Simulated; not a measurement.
Records of electronic-structure calculations.

**Current across vacuum gaps: Hf(0001) / 4.75 Å vacuum / Hf(0001) and others**

The cell holds 20 atoms: 20 Hf. Its edges and angles: a = 3.197 Å, b = 3.197 Å, c = 64.270 Å, α = 90.0°, β = 90.0°, γ = 120.0°. It derives from Hf. Regions: left lead, 10 atoms (10 Hf); right lead, 10 atoms (10 Hf). Vacuum lies along c.

```
method                                        : plane-wave DFT, PBEsol, PAW files; density and current solved under bias between two reservoirs (Landauer), atoms on ideal sites; PAW set soft_1
program                                       : unnamed code
settings of one run                           : cutoff 420 eV, 7×7×1 k-mesh, Fermi-Dirac occupations, smearing width 0.1 eV, left face Hf(0001), right face Hf(0001), gap 4.75 A, plane to plane, PAW set soft 1
cost                                          : 3 runs, 49 min in all on 4 threads of Arm Neoverse V1, shared host (the runs of this entry)
notes                                         : The program’s warnings: bands unlocked at the loops exit and xc potential rough in thin density. That is far under a work function; overlap of the surface potentials can’t be assumed to explain it, and resonant states of the two faces may carry the current. Spin-orbit coupling is left out, which matters for Hf.
I/V at 0.6 V, gap 3.25 Å                      : 0.09520 G0 per cell
I/V at 0.6 V, gap 4.75 Å                      : 0.06655 G0 per cell
I/V at 0.6 V, gap 6.5 Å                       : 0.01850 G0 per cell
decay constant β over all gaps                : 0.510 Å⁻¹
decay constant β between the two widest gaps  : 0.731 Å⁻¹
apparent barrier ħ²β²/8m from the widest gaps : 0.510 eV
```

Between the two widest gaps the current (at 0.6 V) falls by a factor of 2.1 per ångström (β = 0.73 Å⁻¹), an apparent barrier of 0.51 eV. The gaps are counted from plane to plane of nuclei.

[Logs are printed without paths, hosts, clocks, repeated set-up lines and the standing remarks that a program may print on its own settings, such as how far it seeks lower states.]

[Hosts, paths, dates, database ids (printed as entryN), source tags and the programs' standing remarks are cut or masked in the printed files.]
